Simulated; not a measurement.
# Ba2NaSe2Cl: complex band structure, part 2 of 2

Wanted: the relaxed cell of Ba2NaSe2Cl, its band edges and its decay constants. It is built by putting Se for O, Na for Cu in the Ba2CuClO2 structure of space group R-3m, with the volume rescaled by atomic radii. The parent structure comes from the Materials Project.

PBE DFT, plane waves, PAW files (the session's first sound run).

So far, gap on the k-mesh (eV): step 3 (the bulk crystal and its band edges, PBE) 2.40; step 6 (r2SCAN, cutoff 500 eV) 2.79.

The structure was built from a prototype and need not be the compound's stable phase.

### 8. The same cell, other settings

This step: PBE DFT, plane waves, PAW files; complex bands by layer matching along the plane's normal; changed: output.transmission.kpoints = [[0, 0]], output.transmission.kmesh = [4, 4], scf.max_iter = 80.

This run repeats an earlier one, its twin (the complex run, plane (001)), with three settings changed (output.transmission.kpoints, scf.max_iter, output.transmission.kmesh; files written aside). The setting was drawn as a possible misstep, on purpose. Where the input is shown as a difference, that is against the step before, not the twin.

input.yaml

```yaml
crystal:
  lattice:
    - [4.930344214, 0.0, 0.0]
    - [2.465172107, 4.269803339, 0.0]
    - [2.465172107, 1.42326778, 12.003365894]
  atoms:
    - { symbol: Ba, position: [0.7227304132, 0.7227304132, 0.8318087604] }
    - { symbol: Ba, position: [0.2772695868, 0.2772695868, 0.1681912396] }
    - { symbol: Na, position: [0.5, 0.5, 0.5] }
    - { symbol: Cl, position: [0.0, 0.0, 0.0] }
    - { symbol: Se, position: [0.5752653116, 0.5752653116, 0.2742040652] }
    - { symbol: Se, position: [0.4247346884, 0.4247346884, 0.7257959348] }
kpoints:
  mp_grid: { grid: [6, 6, 6] }
scf:
  occupations: { method: fixed }
  max_iter: 80
hamiltonian:
  xc: pbe
output:
  eigenvalues: true
  transmission:
    leads: [[0, 0]]
    kpoints: [[0, 0]]
    e_range: [-1.0, 3.4]
    de: 0.11
    kmesh: [4, 4]
```

On the command line:

```
$ dft run input.yaml --threads 2 --pin off --max-ram 4096MiB --backend cpu --events-out ev --progress --plain --runs-dir out
```

It took 0.06 s on 2 threads of Arm Neoverse V2, shared host; peak memory 0.08 GiB.

The input was rejected at the start.

The program's message: “Error: inconsistent input (output.transmission.kmesh, output.transmission.kpoints): both name the wavevectors across the current: give one”

The change that led to it: output.transmission.kpoints = [[0, 0]] and output.transmission.kmesh = [4, 4].

### 9. A repeat with changed settings

This step: PBE DFT, plane waves, PAW files; complex bands by layer matching along the plane's normal; changed: output.transmission.e_range = [-0.5, 0.5], output.transmission.de = 0.02.

This run repeats an earlier one, its twin (the complex run, plane (001)), with two settings changed (output.transmission.e_range, output.transmission.de; files written aside). It is meant to test what the energy window and step decide. Where the input is shown as a difference, that is against the step before, not the twin.

input.yaml: that of step 8 with these lines changed.

```diff
@@ -16,3 +16,2 @@
   occupations: { method: fixed }
-  max_iter: 80
 hamiltonian:
@@ -23,5 +22,4 @@
     leads: [[0, 0]]
-    kpoints: [[0, 0]]
-    e_range: [-1.0, 3.4]
-    de: 0.11
-    kmesh: [4, 4]
+    kpoints: [[0.0, 0.0], [0.0, -0.5], [0.5, 0.0]]
+    e_range: [-0.5, 0.5]
+    de: 0.02
```

The job ended after 42 s (2 threads; peak memory 0.78 GiB; 82 s of CPU time).

This step gave:

| Item | Value |
| --- | --- |
| free energy | -25413.6865 eV |
| Fermi energy | 3.006 eV |
| gap on the k-mesh | 2.403 eV |
| level to which the leads are filled | 1.202 eV from the Fermi level |

K parallel (0, 0); values up to 1.5 1/Å, a degenerate pair printed once or twice; energies at which all values exceed this have no row. The Im kz of the slowest decaying states by energy, zero at the highest filled level on the SCF mesh:

| energy (eV) | decay 1 (Å⁻¹) | decay 2 (Å⁻¹) | decay 3 (Å⁻¹) | decay 4 (Å⁻¹) |
| --- | --- | --- | --- | --- |
| -0.500 | 0.0598 | 0.509 | 0.843 | 1.08 |
| -0.460 | 0.109 | 0.482 | 0.840 | 1.07 |
| -0.400 | 0.152 | 0.431 | 0.834 | 1.07 |
| -0.340 | 0.182 | 0.359 | 0.829 | 1.07 |
| -0.300 | 0.198 | 0.279 | 0.825 | 1.06 |
| -0.260 | 0.211 | 0.821 | 1.06 | 1.09 |
| -0.200 | 0.207 | 0.229 | 0.816 | 1.06 |
| -0.140 | 0.170 | 0.243 | 0.811 | 1.05 |
| -0.100 | 0.252 | 0.302 | 0.807 | 1.05 |
| -0.060 | 0.259 | 0.364 | 0.804 | 1.05 |
| 0.000 | 0.269 | 0.423 | 0.799 | 1.04 |
| 0.060 | 0.278 | 0.464 | 0.794 | 1.04 |
| 0.100 | 0.283 | 0.486 | 0.790 | 1.04 |
| 0.140 | 0.288 | 0.505 | 0.787 | 1.03 |
| 0.200 | 0.294 | 0.528 | 0.782 | 1.03 |
| 0.260 | 0.299 | 0.548 | 0.777 | 1.03 |
| 0.300 | 0.302 | 0.559 | 0.774 | 1.02 |
| 0.340 | 0.305 | 0.570 | 0.771 | 1.02 |
| 0.400 | 0.308 | 0.584 | 0.766 | 1.02 |
| 0.460 | 0.311 | 0.596 | 0.761 | 1.01 |
| 0.500 | 0.313 | 0.603 | 0.758 | 1.01 |

K parallel (0, -0.5); values up to 1.5 1/Å, a degenerate pair printed once or twice; energies at which all values exceed this have no row. Table of Im kz of the slowest decaying states by energy, zero at the highest filled level on the SCF mesh:

| energy (eV) | decay 1 (Å⁻¹) | decay 2 (Å⁻¹) | decay 3 (Å⁻¹) | decay 4 (Å⁻¹) |
| --- | --- | --- | --- | --- |
| -0.500 | 0.152 | 0.272 | 0.664 | 1.06 |
| -0.460 | 0.168 | 0.264 | 0.649 | 1.06 |
| -0.400 | 0.149 | 0.255 | 0.623 | 1.06 |
| -0.340 | 0.251 | 0.593 | 1.07 | 1.25 |
| -0.300 | 0.0267 | 0.258 | 0.569 | 1.07 |
| -0.260 | 0.0934 | 0.277 | 0.543 | 1.07 |
| -0.200 | 0.314 | 0.493 | 1.08 | 1.26 |
| -0.140 | 0.0503 | 0.347 | 0.423 | 1.09 |
| -0.100 | 0.140 | 0.353 | 0.366 | 1.10 |
| -0.060 | 0.182 | 0.229 | 0.383 | 1.11 |
| 0.000 | 0.00688 | 0.223 | 0.404 | 1.13 |
| 0.060 | 0.252 | 0.345 | 0.423 | 1.17 |
| 0.100 | 0.267 | 0.413 | 0.433 | 1.19 |
| 0.140 | 0.280 | 0.443 | 0.460 | 1.18 |
| 0.200 | 0.296 | 0.456 | 0.511 | 1.17 |
| 0.260 | 0.310 | 0.468 | 0.549 | 1.16 |
| 0.300 | 0.318 | 0.475 | 0.570 | 1.15 |
| 0.340 | 0.326 | 0.481 | 0.588 | 1.15 |
| 0.400 | 0.335 | 0.490 | 0.611 | 1.09 |
| 0.460 | 0.344 | 0.498 | 0.630 | 1.05 |
| 0.500 | 0.349 | 0.503 | 0.641 | 1.03 |

K parallel (0.5, 0); values up to 1.5 1/Å, a degenerate pair printed once or twice; energies at which all values exceed this have no row. Im kz of the slowest decaying states against energy, zero at the highest filled level on the SCF mesh:

| energy (eV) | decay 1 (Å⁻¹) | decay 2 (Å⁻¹) | decay 3 (Å⁻¹) | decay 4 (Å⁻¹) |
| --- | --- | --- | --- | --- |
| -0.500 | 0.152 | 0.272 | 0.664 | 1.06 |
| -0.460 | 0.168 | 0.264 | 0.649 | 1.06 |
| -0.420 | 0.162 | 0.257 | 0.632 | 1.06 |
| -0.380 | 0.127 | 0.252 | 0.613 | 1.07 |
| -0.340 | 0.251 | 0.593 | 1.07 | 1.25 |
| -0.300 | 0.0267 | 0.258 | 0.569 | 1.07 |
| -0.260 | 0.0934 | 0.277 | 0.543 | 1.07 |
| -0.220 | 0.0581 | 0.302 | 0.511 | 1.08 |
| -0.180 | 0.326 | 0.472 | 1.08 | 1.26 |
| -0.140 | 0.0503 | 0.347 | 0.423 | 1.09 |
| -0.100 | 0.140 | 0.353 | 0.366 | 1.10 |
| -0.060 | 0.182 | 0.229 | 0.383 | 1.11 |
| -0.020 | 0.00587 | 0.211 | 0.397 | 1.12 |
| 0.000 | 0.00688 | 0.223 | 0.404 | 1.13 |
| 0.020 | 0.221 | 0.233 | 0.411 | 1.14 |
| 0.060 | 0.252 | 0.345 | 0.423 | 1.17 |
| 0.100 | 0.267 | 0.413 | 0.433 | 1.19 |
| 0.140 | 0.280 | 0.443 | 0.460 | 1.18 |
| 0.180 | 0.291 | 0.452 | 0.496 | 1.17 |
| 0.220 | 0.301 | 0.460 | 0.525 | 1.16 |
| 0.260 | 0.310 | 0.468 | 0.549 | 1.16 |
| 0.300 | 0.318 | 0.475 | 0.570 | 1.15 |
| 0.340 | 0.326 | 0.481 | 0.588 | 1.15 |
| 0.380 | 0.332 | 0.487 | 0.603 | 1.11 |
| 0.420 | 0.338 | 0.493 | 0.617 | 1.08 |
| 0.460 | 0.344 | 0.498 | 0.630 | 1.05 |
| 0.500 | 0.349 | 0.503 | 0.641 | 1.03 |

### 10. Summary of results

| Property | Result |
| --- | --- |
| band gap | 2.40 eV |
| least decay constant at mid-gap, normal to (001) | 0.300 Å⁻¹ |
| least decay constant on a mesh, normal to (001) | 0.300 Å⁻¹ |
| least decay constant, r2SCAN | 0.329 Å⁻¹ |

What this shows: With PBE, the slowest decay at the wavevectors tried is κ = 0.300 Å⁻¹, normal to (001). Through such a film the transmission near mid-gap falls as exp(−2κd), a factor of ten every 3.8 Å. A free electron under a barrier of half the gap would need a mass of 0.29 mₑ to decay at this rate. With r2SCAN the gap goes from 2.40 to 2.79 eV and the decay constant, over the first 2 listed wavevectors, from 0.300 to 0.329 Å⁻¹. The compound is made up by substitution; its stability against other phases and against distortions of the cell's symmetry was not tested. A semilocal functional narrows gaps, so real decay constants are likely larger.

[Logs are printed without paths, hosts, clocks, repeated set-up lines and the standing remarks that a program may print on its own settings, such as how far it seeks lower states.]

[Hosts, paths, dates, database ids (printed as entryN), source tags and the programs' standing remarks are cut or masked in the printed files.]

[New means built here by substitution; the compound itself may be known and measured.]
